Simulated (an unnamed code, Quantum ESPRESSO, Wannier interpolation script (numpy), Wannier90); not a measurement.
# Do two codes agree on the Hall response of free-standing triangular Pt monolayer, spacing 2.74 A?, part 2 of 2

The same cell of free-standing triangular Pt monolayer, spacing 2.74 A goes through two programs. Which numbers are robust?

unnamed code, and Quantum ESPRESSO with Wannier90; PBE, plane waves, spinors with spin–orbit coupling; Wannier interpolation.

So far, Hall conductivity along the spin axis (e²/h): step 4 (sums over the zone) -1.23.

**8. Wannier90**

Level of this step: PBE plane-wave DFT on spinors with spin-orbit coupling, PseudoDojo norm-conserving fully relativistic potentials; Wannier functions (Wannier90).

The subspace is chosen for smoothness across the zone with the frozen states kept; with no localisation steps the functions are the projections of the trial orbitals on that subspace.

Input file w.win:

```
num_wann = 18
num_bands = 81
exclude_bands = 1-8
dis_win_max = 30.24
dis_froz_max = 1.5
dis_num_iter = 40
dis_conv_tol = 1e-7
dis_mix_ratio = 0.8
num_iter = 0
conv_tol = 1e-6
conv_window = 4
num_print_cycles = 50
guiding_centres = true
spinors = true
spn_formatted = true
write_u_matrices = true
begin projections
f=0.000000,0.000000,0.500000:s;p;d
end projections
begin unit_cell_cart
ang
 2.74000000 0.00000000 0.00000000
 -1.37000000 2.37291000 0.00000000
 0.00000000 0.00000000 14.00000000
end unit_cell_cart
begin atoms_frac
Pt 0.00000000 0.00000000 0.50000000
end atoms_frac
mp_grid = 6 6 1
begin kpoints
 0.0000000000 0.0000000000 0.0000000000
 0.0000000000 0.1666666667 0.0000000000
 0.0000000000 0.3333333333 0.0000000000
 ... (the rest of the uniform mesh)
end kpoints
```

The run is started by

```bash
OMP_NUM_THREADS=1 mpirun -n 2 wannier90.x w > wannier90.out
```

What it wrote:

```text
[excerpt: banners, tables of k-points and intermediate centres left out]
                                    SYSTEM
                                    ------
                              Lattice Vectors (Ang)
                    a_1     2.740000   0.000000   0.000000
                    a_2    -1.370000   2.372910   0.000000
                    a_3     0.000000   0.000000  14.000000
                   Unit Cell Volume:      91.02483  (Ang^3)
                        Reciprocal-Space Vectors (Ang^-1)
                    b_1     2.293133   1.323941  -0.000000
[...]
 All done: wannier90 exiting
```

Wannier90's subspace iteration was stopped at its cap, which is common practice; the check of the interpolation is the first test of the model.

Read from the output:

* gauge-invariant spread: 16.17 Å²
* diagonal spread: 0.001486 Å²
* off-diagonal spread: 10.81 Å²
* total spread: 26.97 Å²

Interpolated by postw90 (geninterp) along a path through the zone, the model misses the run's bands near the Fermi energy by 12 meV r.m.s. (46 meV at most).

**9. Interpolation on dense meshes**

The same sums are made on Wannier90's model.

A script takes Wannier90's subspace and gauge as they are, with no iterations of its own, and reads the exact spin matrices. Pairs of states closer than 0.02 eV are damped in the spin and orbital sums (the key broadening serves the optics alone). Meshes are rounded to multiples of the Wannier mesh, and the results are averaged over the point group, which imposes its zeros and equalities. The cell holds 14.0 Å along the normal, vacuum included. Logs give S/cm of that cell; tables and results give the sheet's conductance, and components with a current or field along the normal have no meaning. The axis is that of the majority spin, which the programs print as a positive magnetization.

Input file berry.in:

```
seed = w
model = wannier90
reduce_mesh = true
fermi_energy = -1.50493
temperature = 300
threads = 2
electrons = 10
moments = 0.000 0.000 0.198
meshes = 66 66 1  150 150 1  222 222 1
outer_window = -8.58 30.24
frozen_window = -8.58 1.5
broadening = 0.05
plane = -0.5 -0.5 -0.0  1 0 0  0 1 0
plane_points = 61
node_window = 0.2
node_mesh = 14
```

The run is started by

```bash
python berry.py berry.in
```

What it wrote:

```text
Wannier interpolation of Berry-phase quantities

 bands 81, functions 18, k-points 36 (6 6 1), neighbours 8
 states in the outer window: 58 to 80; frozen: 10 to 14
 subspace: Omega_I = 16.1663 A^2 [...]; least singular value of the projections 1.20e-01; [...]; share on the trial orbitals 0.9938
 total spread 26.9739 A^2
   n      centre (A)                     spread (A^2)
   1    0.0000    0.0000    7.0000     1.9711
   2    0.0000    0.0000    7.0000     1.9787
   3    0.0000    0.0000    7.0000     2.2687
   4    0.0000    0.0000    7.0000     2.2748
   5    0.0000    0.0000    7.0000     2.4618
   6    0.0000    0.0000    7.0000     2.4716
[...]
sums are averaged over 24 operations of the point group (12 with time reversal)
 Fermi level of the model for 10 electrons at 300 K: -1.5222 eV (-17 meV from the typed one)
 model ready after 3 s

 anomalous Hall conductivity at the Fermi level (S/cm)
   mesh            T = 0: yz          zx          xy    |  T: yz          zx          xy       seconds   points summed
   66   66    1          0.0         0.0      -320.8  |         0.0         0.0      -305.1       2.9      4356
  150  150    1          0.0         0.0      -311.6  |         0.0         0.0      -306.7       1.6      2340
  222  222    1          0.0         0.0      -323.1  |         0.0         0.0      -306.8       3.5      4788
 mesh 66 66 1: spin Hall z:xy x:yz y:zx     716.2       0.1       8.0; orbital    1074.6    -199.7    -332.9; Nernst   0.000   0.000  -0.858
 mesh 150 150 1: spin Hall z:xy x:yz y:zx     716.0       0.1       7.9; orbital    1075.3    -199.7    -329.5; Nernst   0.000   0.000  -0.791
 mesh 222 222 1: spin Hall z:xy x:yz y:zx     716.0       0.1       7.9; orbital    1074.7    -199.7    -329.9; Nernst   0.000   0.000  -0.802
 largest part removed by the averaging on the shifted mesh 66 66 1 (noise of model and mesh): ahc 0, shc 2, ohc 4

 at the Fermi level, T = 300 K: states below 10.000, density of states 2.244 /eV a cell
 anomalous Nernst conductivity yz zx xy (A/(m K)):     0.000     0.000    -0.802
 plasma energies xx yy zz (eV):    3.453    3.453    0.000
 spin moment of the model (muB):    0.000    0.000    0.175
 orbital moment about the atoms (muB):   0.0000   0.0000   0.0562
 spin Hall conductivity ((hbar/e) S/cm); rows current, columns field
   x         0.0        0.0        0.0
             0.0        0.0        0.1
             0.0       -7.9        0.0
   y         0.0        0.0       -0.1
             0.0        0.0        0.0
             7.9        0.0        0.0
   z         0.0      716.0        0.0
          -716.0        0.0        0.0
             0.0        0.0        0.0
 orbital (atom-centred) Hall conductivity ((hbar/e) S/cm); rows current, columns field
   x         0.0        0.0        0.0
             0.0        0.0     -199.7
             0.0      329.9        0.0
   y         0.0        0.0      199.7
             0.0        0.0        0.0
          -329.9        0.0        0.0
   z         0.0     1074.7        0.0
         -1074.7        0.0        0.0
             0.0        0.0        0.0
[...]
curvature map on 61 x 61 points: largest |Omega| x y z (A^2)        0.0        0.0       21.8

 touching points of neighbouring bands within 0.2 eV: 10 found (0 s; the search isn't exhaustive)
    k (fractional)              lower band  E-EF (eV)  Chern number
  -0.0592   0.4387   0.0000        9       0.081 line or unresolved
   0.4387  -0.0592   0.0000        9       0.081 line or unresolved
   0.4412   0.4415   0.0000        9      -0.091 line or unresolved
  -0.2727  -0.0592   0.0000       11       0.117 line or unresolved
  -0.0581  -0.2740   0.0000       11       0.119 line or unresolved
   0.0232   0.3762   0.0000        9       0.151 line or unresolved
   0.3762   0.0231   0.0000        9       0.151 line or unresolved
  -0.1884  -0.1334   0.0000       11       0.002 line or unresolved
  -0.1334  -0.1885   0.0000       11       0.002 line or unresolved
   0.1614   0.1595   0.0000       11      -0.010 line or unresolved

 done after 12 s
```

The job ended after 13 s (2 threads; peak memory 0.2 GiB).

The model follows the run's bands within 1.5 eV of the Fermi energy to 12 meV r.m.s. and 46 meV at worst, inside the 50 and 400 meV that were set as limits.

On the meshes from coarse to fine the Hall conductance at 300 K reads -1.102, -1.108 and -1.109 e²/h. The last step changes it by under 1 %, so at the Fermi energy the sum has settled for this model.

On the meshes from coarse to fine the spin Hall component z:xy at 300 K reads 2.588, 2.587 and 2.587 (hbar/e) e²/h. The last step changes it by under 1 %, so at the Fermi energy the sum has settled for this model.

**10. Side by side**

Potentials: norm-conserving in the unnamed code, norm-conserving in Quantum ESPRESSO (the same PseudoDojo files). Cutoffs 910 and 966 eV, self-consistent meshes 9×9×1 and 9×9×1, smearing 0.05 and 0.05 eV.

| quantity | unnamed code | Quantum ESPRESSO |
| --- | --- | --- |
| Hall conductivity, xy (e²/h) | -1.231 | -1.109 |
| Nernst conductivity, xy (nA/K) | -1.139 | -1.122 |
| spin Hall conductivity ((hbar/e) e²/h) | 2.516 | 2.587 |
| miss along the path near the Fermi energy, r.m.s. (eV) | 0.009443 | 0.0118 |

The runs together. Anomalous Hall conductivity against shift of the Fermi energy, zero at the neutral filling:

| shift of the Fermi energy (eV) | unnamed code (e²/h) | Quantum ESPRESSO (e²/h) |
| --- | --- | --- |
| -1.50 | -0.097 | -0.075 |
| -1.40 | 0.053 | 0.068 |
| -1.30 | 0.293 | 0.272 |
| -1.20 | 0.134 | 0.133 |
| -1.10 | -0.624 | -0.473 |
| -1.00 | -0.382 | -0.294 |
| -0.90 | 0.197 | 0.173 |
| -0.80 | 0.266 | 0.241 |
| -0.65 | 0.27 | 0.24 |
| -0.55 | 0.463 | 0.408 |
| -0.45 | 1.10 | 0.984 |
| -0.35 | 1.26 | 1.11 |
| -0.25 | 0.239 | 0.212 |
| -0.15 | -0.756 | -0.687 |
| -0.05 | -1.34 | -1.23 |
| 0.00 | -1.23 | -1.11 |
| 0.05 | -0.952 | -0.844 |
| 0.15 | -0.356 | -0.306 |
| 0.25 | -0.008 | 0.01 |
| 0.35 | 0.019 | 0.023 |
| 0.45 | -0.141 | -0.132 |
| 0.55 | -0.252 | -0.227 |
| 0.65 | -0.236 | -0.193 |
| 0.80 | -0.082 | -0.04 |
| 0.90 | 0.039 | 0.066 |
| 1.00 | 0.13 | 0.13 |
| 1.10 | 0.201 | 0.184 |
| 1.20 | 0.251 | 0.227 |
| 1.30 | 0.226 | 0.202 |
| 1.40 | 0.19 | 0.172 |
| 1.50 | 0.158 | 0.145 |

**11. By hand**

The log gives -306.8 S/cm for a cell 14.00 Å high. A sheet's conductance is that value times the height: -306.8 S/cm × 14.00×10⁻⁸ cm = -4.295×10⁻⁵ S. One quantum is e²/h = 3.874×10⁻⁵ S, so the sheet carries -1.109 e²/h, whatever the vacuum.

**12. What came out**

```yaml
hall_conductivity_xy_dft: -1.231 e²/h
hall_conductivity_xy_quantum_espresso: -1.109 e²/h
spin_hall_conductivity_dft: 2.516 (hbar/e) e²/h
spin_hall_conductivity_quantum_espresso: 2.587 (hbar/e) e²/h
```

The Hall conductivities, -1.23 and -1.11, differ by 9.9 % of the larger. The spin Hall conductivities, 2.52 and 2.59, differ by 2.7 % of the larger. A shift of the Fermi energy by ±0.1 eV moves the largest component of the unnamed-code model between -1.34 and -0.636 e²/h, so doping, disorder or another functional can change it much. Leaving out the off-diagonal position elements (the tight-binding limit) moves the Hall vector by 0.63 %. Over the scan the two curves (xy) lie furthest apart at a shift of -1.05 eV (-0.755 against -0.584), which is 12 % of the larger curve's peak. Both models are summed by one script on like meshes, so this tests the states and the Wannier functions, not the sum. The spin operators differ too: projected for the unnamed code, exact for Quantum ESPRESSO. The self-consistent runs give net moments of 0.22 and 0.20 μB a cell. In the results only the spin Hall component with the spin along the moments is given; where spin–orbit splittings are small, it also hangs on the damping of close pairs (0.02 eV here). Only the intrinsic part is computed; wherever there are carriers, scattering adds side-jump and skew parts of either sign. The moments ended far under the typed ones, so the state and its Hall response may hang strongly on the settings. The atoms were not relaxed.

[Logs and program files are shortened in this print: banners, set-up blocks, solver, clock and traceback lines can be left out without a mark of their own.]

[Logs are printed without paths, hosts, clocks, repeated set-up lines and the standing remarks that a program may print on its own settings, such as how far it seeks lower states.]

[Hosts, paths, dates, database ids (printed as entryN), source tags and the programs' standing remarks are cut or masked in the printed files.]

[Where a cell is said to come from a database of computed structures, the database is the Materials Project.]

[Lattice constants of own cells that a recipe calls measured were typed without a cited source.]

[This study's Quantum ESPRESSO runs used version 7.5.]
